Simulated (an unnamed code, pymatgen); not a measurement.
# Powder pattern of CaFeHIr

Space group P3m1 (no. 156), a = 3.9181 Å, c = 4.5538 Å.

```csv
site,atom,x,y,z
1a,Ir,0,0,0.5112
1b,Fe,1/3,2/3,0.5753
1c,Ca,2/3,1/3,0.0367
1b,H,1/3,2/3,0.9119
```

A made-up structure: cell and coordinates come from a PBEsol relaxation of a made-up starting structure.

Predict the lines for neutrons of λ = 1.594 Å (absorption by Ir left out), 0° to 65° (all lines), with no thermal factor.

| 2θ (°) | d (Å) | I | hkl |
| --- | --- | --- | --- |
| 20.159 | 4.5538 | 55.8 | 001 |
| 27.170 | 3.3931 | 9.0 | 100 |
| 34.066 | 2.7209 | 100.0 | 101 |
| 40.979 | 2.2769 | 26.1 | 002 |
| 48.012 | 1.9590 | 47.0 | 110 |
| 49.864 | 1.8907 | 25.4 | 012 |
| 52.576 | 1.7996 | 57.4 | 111 |
| 56.039 | 1.6966 | 2.5 | 200 |
| 60.174 | 1.5898 | 37.7 | 201 |
| 63.344 | 1.5179 | 1.9 | 003 |
| 64.918 | 1.4850 | 73.8 | 112 |

The strongest lines are 101 at 34.07°, 112 at 64.92° and 111 at 52.58°. These are simulated lines (pymatgen; kinematic powder neutron diffraction, constant wavelength, bound coherent scattering lengths of natural elements, Lorentz factor 1/(sin² θ cos θ), nuclear scattering alone). In this Laue class inequivalent planes fall at the same angle; a line is named by one strong member, which may differ between radiations.

Wall times of the underlying runs (CaFeHIr), all on 4 threads of Arm Neoverse V2, shared host:

| program | run | level | atoms | k-mesh | cutoff | wall time |
| --- | --- | --- | --- | --- | --- | --- |
| pymatgen | neutron powder pattern | – | – | – | – | 1 s |
| unnamed code | cell relaxation | PBEsol, spin-polarised | 4 | 8×8×6 | 420 eV | 40 s |

[Logs are printed without paths, hosts, clocks, repeated set-up lines and the standing remarks that a program may print on its own settings, such as how far it seeks lower states.]

[A formula made up here can match a known compound.]
